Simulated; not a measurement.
## What other settings do to the phonons of SrLiH3 (model cell, started as cubic perovskite with Sr in the octahedra)

Which inputs matter for the phonons of SrLiH3 (model cell, started as cubic perovskite with Sr in the octahedra), and which break the run?

Program: an electronic-structure code. Level of theory: DFT PBEsol, scalar-relativistic, plane waves, PAW. Results are calculated unless marked as measured.

The structure was built from a prototype and need not be the compound's stable phase.

## Step 1: Set-up

It takes space group Pm-3m (No. 221, cubic). Conventional cell: a = 4.592 Å, b = 4.592 Å, c = 4.592 Å, α = 90.00°, β = 90.00°, γ = 90.00°. Nearest to Li lie 12 H at 3.25 Å. Sr has 6 H at 2.30 Å nearest. Nearest to H lie 2 Sr at 2.30 Å. Farther neighbours are not listed.

## Step 2: Linear response at the zone centre

The cell comes from relaxations at this level that are not shown. The zone centre comes first: it holds the modes that light can see, as far as symmetry allows. The response to a homogeneous field gives the Born charges and the dielectric tensor.

File input.yaml:

```yaml
crystal:
  lattice:
    - [4.5923772974, 0.0, 0.0]
    - [0.0, 4.5923772974, 0.0]
    - [0.0, 0.0, 4.5923772974]
  atoms:
    - { symbol: Li, position: [0.0, 0.0, 0.0] }
    - { symbol: Sr, position: [0.5, 0.5, 0.5] }
    - { symbol: H, position: [0.5, 0.5, 0.0] }
    - { symbol: H, position: [0.5, 0.0, 0.5] }
    - { symbol: H, position: [0.0, 0.5, 0.5] }
kpoints:
  mp_grid: { grid: [8, 8, 8] }
hamiltonian:
  xc: pbesol
scf:
  occupations: { method: fixed }
output:
  eigenvalues: true
phonons:
  method: dfpt
  dielectric: true
  rigid_motions: translations
```

The run is started by

```
dft run input.yaml --threads 8 --pin off --max-ram 14336MiB --backend cpu --events-out ev --progress --plain --runs-dir out
```

Numbers of over 12 decimals in the logs are rounded to 6 here.

The log of the run:

```text
Engine: dft, aarch64-unknown-linux-gnu
Pseudopotentials: kind: paw
Pseudopotential: Li, paw, valence charge 3, recommended cutoff 420 eV (normal), Li.paw
Pseudopotential: Sr, paw, valence charge 10, recommended cutoff 420 eV (normal), Sr.paw
Pseudopotential: H, paw, valence charge 1, recommended cutoff 420 eV (normal), H.paw
Functional definition: PBEsol
  exchange = pbesol_x
  correlation = pbesol_c
Crystal: 5 atoms, lattice volume = 96.853 Å³
Basis set: ecut = 420 eV, 1863 PW (Γ), exchange–correlation on 64×64×64 points (8 copies of the dense FFT grid, shifted against one another)
Bands: 13, of which v1, the nominal top of the filled ones, is band 8 counted from 1 (7 counted from 0)
Symmetry: 48 space group operations
k-points: 170 of 512 (irreducible under 2 space group operations, time reversal used)
Non-local potential: Li, projectors of the file, l = 0: 3, l = 1: 2, l = 2: 1
Non-local potential: Sr, projectors of the file, l = 0: 3, l = 1: 2, l = 2: 2
Non-local potential: H, projectors of the file, l = 0: 2, l = 1: 1
PAW form: soft (Blöchl's): semilocal exchange-correlation on the pseudo side does not see the compensation charge
PAW frozen core: Sr, regenerated for the run's functional, and the local potential with it (the file was generated under x = pbe(κ = 0.804, μ = 0.219515), c = pbe(β = 0.066725))
PAW one-centre angular grid: Li, 110 points (default); XC on 64 Gauss nodes
PAW one-centre angular grid: Sr, 110 points (default); XC on 64 Gauss nodes
PAW one-centre angular grid: H, 110 points (default); XC on 64 Gauss nodes
Initial density: superposition of atomic densities (neutral atoms: chi_scale 0, normalization atom), corrected by the library's trained network
Initial wavefunctions: pseudopotential atomic-orbital guess
Functional: x = pbesol(κ = 0.804, μ = 0.123457), c = pbesol(β = 0.046)
SCF iter   1: F=—  HF=-3742.325932 eV  |F-HF|=—  |Δ(HF+E_count)|=         —  Δρ=6.18e-3  dr2=3.57e-2  ethr=1.77e-3  ⟨swp⟩=5.4  Hψ=12836  notcnv=0  defer=329
preconditioner: auto → Resta (q_TF=auto, 2.021 Å⁻¹)  ε∞=3.6  [insulator: Δε(μ)=1.554 eV  Ē_g=5.748 eV  n_scr=18 (ndim 8)  ℏωp=9.2 eV  f_vac=0.000  ε∞_Penn≈3.6]
SCF iter   2: F=—  HF=-3742.317532 eV  |F-HF|=—  |Δ(HF+E_count)|=   8.40e-3  Δρ=2.48e-3  dr2=6.74e-3  ethr=2.23e-4  ⟨swp⟩=1.5  Hψ=3665  notcnv=0  defer=380
SCF iter   3: F=—  HF=-3742.316037 eV  |F-HF|=—  |Δ(HF+E_count)|=   1.50e-3  Δρ=2.52e-4  dr2=1.09e-4  ethr=4.21e-5  ⟨swp⟩=2.0  Hψ=2904  notcnv=0  defer=470
SCF iter   4: F=—  HF=-3742.316088 eV  |F-HF|=—  |Δ(HF+E_count)|=   5.13e-5  Δρ=6.21e-5  dr2=3.00e-6  ethr=6.81e-7  ⟨swp⟩=2.4  Hψ=3279  notcnv=0  defer=478
SCF iter   5: F=—  HF=-3742.316087 eV  |F-HF|=—  |Δ(HF+E_count)|=   4.69e-7  Δρ=1.58e-5  dr2=2.22e-7  ethr=1.87e-8  ⟨swp⟩=2.6  Hψ=3227  notcnv=0  defer=316
SCF iter   6: F=—  HF=-3742.316088 eV  |F-HF|=—  |Δ(HF+E_count)|=   8.99e-7  Δρ=2.68e-6  dr2=1.17e-8  ethr=1.39e-9  ⟨swp⟩=2.8  Hψ=3325  notcnv=0  defer=264
SCF iter   7: F=—  HF=-3742.316088 eV  |F-HF|=—  |Δ(HF+E_count)|=   3.71e-9  Δρ=6.22e-7  dr2=4.05e-10  ethr=7.31e-11  ⟨swp⟩=2.5  Hψ=2892  notcnv=0  defer=264
SCF iter   8: F=-3742.316088 eV  HF=-3742.316088 eV  |F-HF|=3.18e-12  |Δ(HF+E_count)|=  2.60e-10  Δρ=1.00e-7  dr2=8.50e-12  ethr=1.00e-12  ⟨swp⟩=14.0  Hψ=17665  notcnv=0
SCF 1 converged in 8 iterations: F = -3742.316088 eV  dr2 = 8.50e-12
  greatest PAW one-centre occupation: 0.999 electrons in one spin orbital (limit 2), on the Li atom at site 0 (counted from 0), in its partial waves of l = 0
DFPT response loops at Γ: preconditioner auto → none (the input reference at scf.mixing.eps_inf says where Resta's filter doesn't serve); β = 0.50; Broyden in place of MSR1
── the response to a field inside a basis, on 8×8×8 k-points: an SCF that follows is theirs, and a resumed run solves both again ──
Bands: 9, of which v1, the nominal top of the filled ones, is band 8 counted from 1 (7 counted from 0)
k-points: 20 of 512
Initial density: handed on by an earlier stage of this run
Initial wavefunctions: pseudopotential atomic-orbital guess (no wavefunctions were taken with the density)
Eigensolver: Dense (20 Hₖ)
SCF iter   1: F=—  HF=-3742.315247 eV  |F-HF|=—  |Δ(HF+E_count)|=         —  Δρ=1.54e-4  dr2=4.58e-6  ethr=1.00e-1
preconditioner: auto → Resta (q_TF=auto, 2.021 Å⁻¹)  ε∞=6.7  [insulator: Δε(μ)=1.868 eV  Ē_g=3.862 eV  n_scr=18 (ndim 8)  ℏωp=9.2 eV  f_vac=0.000  ε∞_Penn≈6.7]
SCF iter   2: F=—  HF=-3742.315250 eV  |F-HF|=—  |Δ(HF+E_count)|=   2.98e-6  Δρ=7.92e-5  dr2=1.20e-6  ethr=2.86e-8
SCF iter   3: F=-3742.315252 eV  HF=-3742.315252 eV  |F-HF|=5.17e-9  |Δ(HF+E_count)|=   1.33e-6  Δρ=5.80e-6  dr2=3.23e-8  ethr=7.49e-9
SCF 1 converged in 3 iterations: F = -3742.315252 eV  dr2 = 3.23e-8
DFPT response loops at Γ: mixed as the last ones told, above
SCF converged after 8 iterations
Free energy (F): -3742.316088 eV
Harris-Foulkes:  -3742.316088 eV  (|F-HF|=3.18e-12)
Internal energy: -3742.316088 eV  (E = F + TS)
E sigma→0 (E₀):  -3742.316088 eV
Fermi energy:    0.729304 eV
--- Per-component energies (eV) ---
  E_band       = -243.601983
  E_kinetic    = 305.125271
  E_local      = -1029.250086  (includes V_loc(G=0)·N_el)
  E_nonlocal   = 174.396938
  E_hartree    = 284.467534
  E_xc         = -207.231869
  E_vxc        = -207.707026  (∫ρ·V_xc dr)
  E_paw        = -2665.373208  (= ΣΔE_a)
  E_vpaw       = -55.098810  (= ΣTr[D̂ρ^β])
  E_aug_tail   = -0.003343  (compensation charges beyond the density's cutoff)
  E_ewald      = -604.581672
  E_core_change = 0.134347  (= ΣΔE_core)
  E_smearing   = -0.000000  (= −TS)
  E_closure    = -0.000000  (closes the sum)
  Σ components = -3742.316088   (vs F -3742.316088, Δ=0.00e0)
--- Band table (eV; the first three rows and the last of 170) ---
  k-point 0: bands = [... 4 lower, -14.1340, -2.5207, -0.2758, -0.2758, 5.8724, 5.8724, 5.8724, 6.0194, ... 1 higher]
  k-point 1: bands = [... 4 lower, -14.1332, -2.4134, -0.2554, -0.2341, 5.1913, 5.7674, 5.7674, 6.6098, ... 1 higher]
  k-point 2: bands = [... 4 lower, -14.1311, -2.1334, -0.2050, -0.1607, 4.6624, 5.5419, 5.5419, 6.9526, ... 1 higher]
  k-point 169: bands = [... 4 lower, -14.2435, 0.7293, 0.7293, 0.7293, 2.9950, 2.9950, 2.9950, 5.1768, ... 1 higher]
--- Phonons (Γ-DFPT): 4 representative perturbations + reference, on 170 of 512 k-points (Σ response iterations 12) ---
  k mesh reduced under 2 symmetry operations, with k and −k counted as one. Each operation leaves every solved perturbation unchanged. A smaller set is not considered because the run solves the response to a homogeneous field
  ASR residual: 4.160e-5 → 0.000e0 eV/Å²; symmetrization residual: 2.815e-7 eV/Å²
  ASR residual per site (eV/Å²): 2.16e-6 4.16e-5 2.60e-5 2.60e-5 2.60e-5
  Γ frequencies (cm⁻¹): -421.03 -421.03 -421.03 -418.93 -418.93 -418.93 0.00 0.00 0.00 241.57 241.57 241.57 1287.16 1287.16 1287.16
  ε∞ (high-frequency dielectric tensor):
        3.840870     0.000000    -0.000000
        0.000000     3.840870     0.000000
       -0.000000     0.000000     3.840870
  softest optical mode at Γ: -421.03 cm⁻¹; the repairs (sum rule, projections) moved no ω² at Γ by more than (2.86 cm⁻¹)²
  Born effective charges Z* (e; rows j = field, columns β = displacement):
    site 0:
         1.42424   -0.00000   -0.00000
        -0.00000    1.42424    0.00000
        -0.00000    0.00000    1.42424
    site 1:
         1.59732    0.00000    0.00000
         0.00000    1.59732    0.00000
         0.00000    0.00000    1.59732
    site 2:
        -1.01766   -0.00000   -0.00000
        -0.00000   -1.01766    0.00000
        -0.00000    0.00000   -0.98623
    site 3:
        -1.01766   -0.00000   -0.00000
         0.00000   -0.98623    0.00000
        -0.00000    0.00000   -1.01766
    site 4:
        -0.98623   -0.00000   -0.00000
         0.00000   -1.01766   -0.00000
        -0.00000    0.00000   -1.01766
  Z* charge neutrality: 4.104e-3 e pre-enforcement
  solved inside a basis spanned on kpoints, on 8×8×8 k-points, its susceptibility summed on 12×12×12: ε∞ is read to err by 1.1e-2, Z* by 1.2e-2 e (field_mesh: kpoints solves on kpoints); Z* is corrected for what the basis lacks
  optical modes at Γ without the LO–TO term, one row a degenerate level:
      ω (cm⁻¹)  modes    IR ((D/Å)²/amu)
       -421.03      3             0.0000
       -418.93      3           156.8470
        241.57      3            12.2599
       1287.16      3            62.1432
  optical modes at Γ + LO–TO along q̂ = [1.0000, 0.0000, 0.0000]:
      ω (cm⁻¹)  modes    IR ((D/Å)²/amu)
       -421.03      3             0.0000
       -418.93      2           104.5646
        114.32      1             8.7653
        241.57      2             8.1733
        411.66      1            39.0117
       1287.16      2            41.4288
       1341.29      1            29.3064
  optical modes at Γ + LO–TO along q̂ = [0.0000, 1.0000, 0.0000]:
      ω (cm⁻¹)  modes    IR ((D/Å)²/amu)
       -421.03      3             0.0000
       -418.93      2           104.5646
        114.32      1             8.7653
        241.57      2             8.1733
        411.66      1            39.0117
       1287.16      2            41.4288
       1341.29      1            29.3064
  optical modes at Γ + LO–TO along q̂ = [0.0000, 0.0000, 1.0000]:
      ω (cm⁻¹)  modes    IR ((D/Å)²/amu)
       -421.03      3             0.0000
       -418.93      2           104.5646
        114.32      1             8.7653
        241.57      2             8.1733
        411.66      1            39.0117
       1287.16      2            41.4288
       1341.29      1            29.3064
```

It took 13 s on 8 threads of Arm Neoverse V2, shared host; peak memory 0.99 GiB.

The column dr2 measures how far the density is from self-consistency, as an energy; F and HF (Harris–Foulkes) agree once it is small.

This step gave:

```
gap on the k-mesh                                       : 1.664 eV
volume per atom                                         : 19.37 Å³
sum-rule residual before enforcement                    : 4.16e-5 eV/Å²
miss of the charge sum rule                             : 0.004104 e
estimated error of the dielectric tensor                : 0.01137
estimated error of the Born charges                     : 0.01188 e
point group                                             : m-3m
highest optical mode at the zone centre (no LO-TO term) : 1287 cm⁻¹
lowest optical zone-centre mode                         : -421.0 cm⁻¹
mean high-frequency dielectric constant                 : 3.841
largest Born charge (third of the trace)                : 1.597 e
top of the zone-centre spectrum with the field          : 1341 cm⁻¹
```

Without the LO-TO term. Patterns of degenerate modes are one choice out of their space. Modes at Γ, with each element's share of the kinetic energy (negative means imaginary):

| mode | frequency (cm⁻¹) | symmetry | Li % | Sr % | H % |
| --- | --- | --- | --- | --- | --- |
| 1 | -421.0 | T2u | 0 | 0 | 100 |
| 2 | -421.0 | T2u | 0 | 0 | 100 |
| 3 | -421.0 | T2u | 0 | 0 | 100 |
| 4 | -418.9 | T1u | 32 | 0 | 67 |
| 5 | -418.9 | T1u | 32 | 0 | 67 |
| 6 | -418.9 | T1u | 32 | 0 | 67 |
| 7 | 0.0 | acoustic | 7 | 90 | 3 |
| 8 | 0.0 | acoustic | 7 | 90 | 3 |
| 9 | 0.0 | acoustic | 7 | 90 | 3 |
| 10 | 241.6 | T1u | 60 | 9 | 30 |
| 11 | 241.6 | T1u | 60 | 9 | 30 |
| 12 | 241.6 | T1u | 60 | 9 | 30 |
| 13 | 1287.2 | T1u | 0 | 1 | 99 |
| 14 | 1287.2 | T1u | 0 | 1 | 99 |
| 15 | 1287.2 | T1u | 0 | 1 | 99 |

Displacements in mode 2 (-421.0 cm⁻¹), the largest set to 1:
```
Li1  0.00  0.00  0.00
Sr2  0.00  0.00  0.00
H3   0.01  0.83  0.00
H4  -0.01  0.00  1.00
H5   0.00 -0.83 -1.00
```

Displacements in mode 14 (1287.2 cm⁻¹), the largest set to 1:
```
Li1  0.00  0.00  0.00
Sr2  0.00  0.00 -0.01
H3   0.00  0.00  1.00
H4   0.00  0.03 -0.03
H5   0.00  0.00 -0.03
```

Before it was imposed, the acoustic sum rule was missed by 4.2e-5 eV/Å² and the charge sum rule by 0.0041 e. Small misses are needed for a sound result but don't prove that mesh and cutoff are converged. The lowest optical mode is imaginary, 421.0i cm⁻¹, so the energy falls along it.

## Step 3: The dispersion

Stability and thermal properties need the whole zone. Linear response on a 4×4×4 q mesh gives force constants as far as a supercell of that size would, and the tensors from the zone-centre run are typed in so that the long-range dipole term is interpolated apart.

input.yaml, the sections that differ from step 2:

```yaml
phonons:
  method: dfpt
  qmesh: [4, 4, 4]
  temperatures: { t_max: 1000, t_step: 50 }
  qpath:
    path:
      - [[0.0, 0.0, 0.0], [0.0, 0.5, 0.0], [0.5, 0.5, 0.0], [0.0, 0.0, 0.0], [0.5, 0.5, 0.5], [0.0, 0.5, 0.0]]
      - [[0.5, 0.5, 0.5], [0.5, 0.5, 0.0]]
    npoints: 10
  non_analytic_term:
    high_frequency_dielectric_tensor: [[3.8409, 0.0, 0.0], [0.0, 3.8409, 0.0], [0.0, 0.0, 3.8409]]
    born_effective_charges:
      - { species: Li, tensor: [[1.4242, 0.0, 0.0], [0.0, 1.4242, 0.0], [0.0, 0.0, 1.4242]] }
      - { species: Sr, tensor: [[1.5973, 0.0, 0.0], [0.0, 1.5973, 0.0], [0.0, 0.0, 1.5973]] }
      - { species: H, tensor: [[-1.0177, 0.0, 0.0], [0.0, -1.0177, 0.0], [0.0, 0.0, -0.9862]] }
      - { species: H, tensor: [[-1.0177, 0.0, 0.0], [0.0, -0.9862, 0.0], [0.0, 0.0, -1.0177]] }
      - { species: H, tensor: [[-0.9862, 0.0, 0.0], [0.0, -1.0177, 0.0], [0.0, 0.0, -1.0177]] }
    source: "zone-centre run at this cell"
# crystal, kpoints, hamiltonian, scf, output: as in step 2
```

The log of the run:

```text
[...]
Crystal: 5 atoms, lattice volume = 96.853 Å³
Basis set: ecut = 420 eV, 1863 PW (Γ), exchange–correlation on 64×64×64 points (8 copies of the dense FFT grid, shifted against one another)
Bands: 13, of which v1, the nominal top of the filled ones, is band 8 counted from 1 (7 counted from 0)
Symmetry: 48 space group operations
k-points: 35 of 512
[...]
SCF iter   1: F=—  HF=-3742.326067 eV  |F-HF|=—  |Δ(HF+E_count)|=         —  Δρ=6.18e-3  dr2=3.57e-2  ethr=1.77e-3  ⟨swp⟩=5.3  Hψ=2630  notcnv=0  defer=66
[...]
SCF iter   8: F=-3742.316088 eV  HF=-3742.316088 eV  |F-HF|=3.64e-12  |Δ(HF+E_count)|=  2.35e-10  Δρ=1.14e-7  dr2=9.73e-12  ethr=1.00e-12  ⟨swp⟩=11.9  Hψ=3753  notcnv=0
SCF 1 converged in 8 iterations: F = -3742.316088 eV  dr2 = 9.73e-12
[...]
NSCF: frozen V_eff on 35 k-points
[...]
DFPT response loops at q = (0, 0, 0) (fractional): preconditioner auto → none (the input reference at scf.mixing.eps_inf says where Resta's filter doesn't serve); β = 0.50; Broyden in place of MSR1
[...]
SCF converged after 8 iterations
Free energy (F): -3742.316088 eV
[...]
Internal energy: -3742.316088 eV  (E = F + TS)
E sigma→0 (E₀):  -3742.316088 eV
Fermi energy:    0.729304 eV
[...]
--- Band table (eV; the first three rows and the last of 35) ---
  k-point 0: bands = [... 4 lower, -14.1340, -2.5207, -0.2758, -0.2758, 5.8724, 5.8724, 5.8724, 6.0194, ... 1 higher]
  k-point 1: bands = [... 4 lower, -14.1332, -2.4134, -0.2554, -0.2341, 5.1913, 5.7674, 5.7674, 6.6098, ... 1 higher]
  k-point 2: bands = [... 4 lower, -14.1311, -2.1334, -0.2050, -0.1607, 4.6624, 5.5419, 5.5419, 6.9526, ... 1 higher]
  k-point 34: bands = [... 4 lower, -14.2435, 0.7293, 0.7293, 0.7293, 2.9950, 2.9950, 2.9950, 5.1768, ... 1 higher]
--- Phonons (Γ-DFPT): 4 representative perturbations + reference (Σ response iterations 12) ---
  ASR residual: 7.769e-5 → 0.000e0 eV/Å²; symmetrization residual: 2.796e-7 eV/Å²
  ASR residual per site (eV/Å²): 4.73e-7 7.77e-5 2.79e-5 2.79e-5 2.79e-5
[...]
--- Phonons (arbitrary-q DFPT): 10 irreducible q on the 4×4×4 mesh ---
  q = [0.0000, 0.0000, 0.0000] (star 1, of the zone-centre solve; hermiticity 8.22e-8, symmetrization 1.74e-13): -421.03 -421.03 -421.03 -418.93 -418.93 -418.93 -0.00 -0.00 0.00 241.57 241.57 241.57 1287.16 1287.16 1287.16
  q = [0.0000, 0.0000, 0.2500] (star 6, 9 solved perturbations in 1560 linear systems a pass and spin channel, the states on 200 of 512 k-point pairs; hermiticity 9.08e-8, symmetrization 9.26e-14): -409.65 -409.65 -380.67 -380.67 -359.58 37.14 37.14 86.86 139.86 211.85 211.85 432.01 1286.79 1286.79 1351.26
[...]
q = [0.0000, 0.2500, -0.5000] (star 12, 15 solved perturbations on 200 of 512 k-point pairs; hermiticity 5.48e-8, symmetrization 2.38e-8): -495.06 -370.42 -340.75 -323.30 -319.41 68.22 94.91 102.03 120.88 305.36 321.34 472.62 1286.11 1299.01 1367.34
[...]
sum rule: each row above includes the acoustic sum rule's correction from the zone centre's row sums; it moved no ω² by more than (2.74 cm⁻¹)²
  mesh force constants: q→R imaginary residual 8.35e-19; ASR residual 7.769e-5 → 0.000e0 eV/Å²; symmetrization residual 7.105e-15 eV/Å²
  interpolated dispersion: 63 rows × 15 modes
  density of states and harmonic sums: on the 16×16×16 q-mesh, interpolated from the force constants of a 4×4×4 supercell (with the dipole–dipole term of supplied tensors)
  largest difference from the sums on the solved wave vectors: F 1.20e-3 eV, S 4.64e-6 and C_V 2.72e-6 eV/K
  zero-point energy: 0.338378 eV/cell   skipped modes (ω ≤ 0): 917, of them read as no rigid motion or as one in doubt: 914 (5.555e0 modes/cell left out, lowest -559.63 cm⁻¹)   left out of the sums: 3.70e-1 of the cell's modes: C_V's classical limit lies that fraction below 3 k_B per atom; for a crystal, a wire or a layer, F and S can be off by more, and a phonons.interpolated_qmesh denser along its periods is the remedy for the sampling
```

It took 2 min on 8 threads; peak memory 1.5 GiB; 15 min of CPU time.

This step gave:

* sum-rule residual before enforcement: 7.77e-5 eV/Å²
* lowest frequency on the path: -559.6 cm⁻¹
* highest frequency on the path or at a solved wavevector: 1389 cm⁻¹
* lowest mode on the q mesh (acoustic modes at Γ apart): -559.6 cm⁻¹

Frequencies (cm⁻¹) solved at each irreducible wavevector; negative means imaginary. Frequencies by wavevector, by row:

| q in reciprocal lattice units | star | mode 1 | mode 2 | mode 3 | mode 4 | mode 13 | mode 14 | mode 15 |
| --- | --- | --- | --- | --- | --- | --- | --- | --- |
| 0 0 0 | 1 | -421 | -421 | -421 | -418.9 | 1287 | 1287 | 1287 |
| 0 0 0.25 | 6 | -409.6 | -409.6 | -380.7 | -380.7 | 1287 | 1287 | 1351 |
| 0 0 -0.5 | 3 | -396.7 | -396.7 | -347 | -347 | 1286 | 1286 | 1363 |
| 0 0.25 0.25 | 12 | -478.1 | -380.4 | -370.6 | -356.9 | 1286 | 1296 | 1357 |
| 0 0.25 -0.5 | 12 | -495.1 | -370.4 | -340.8 | -323.3 | 1286 | 1299 | 1367 |
| 0 -0.5 -0.5 | 3 | -553.4 | -361.6 | -361.6 | -282.2 | 1286 | 1307 | 1376 |
| 0.25 0.25 0.25 | 8 | -491.7 | -465.4 | -465.4 | -280.3 | 1296 | 1296 | 1363 |
| 0.25 0.25 -0.5 | 12 | -508.6 | -478.6 | -471.7 | -294.2 | 1295 | 1300 | 1372 |
| 0.25 -0.5 -0.5 | 6 | -556.5 | -495.6 | -495.6 | -283.3 | 1297 | 1306 | 1381 |
| -0.5 -0.5 -0.5 | 1 | -559.6 | -559.6 | -559.6 | -280.4 | 1306 | 1306 | 1388 |

Symmetry leaves 10 wavevectors to solve. The lowest mode among them, the acoustic zeros apart, lies at q = (-0.5, -0.5, -0.5) and is imaginary, 559.6i cm⁻¹, so the energy falls along it.

(Part 1 of 2 ends here.)

[Logs are printed without paths, hosts, clocks, repeated set-up lines and the standing remarks that a program may print on its own settings, such as how far it seeks lower states.]

[Hosts, paths, dates, database ids (printed as entryN), source tags and the programs' standing remarks are cut or masked in the printed files.]
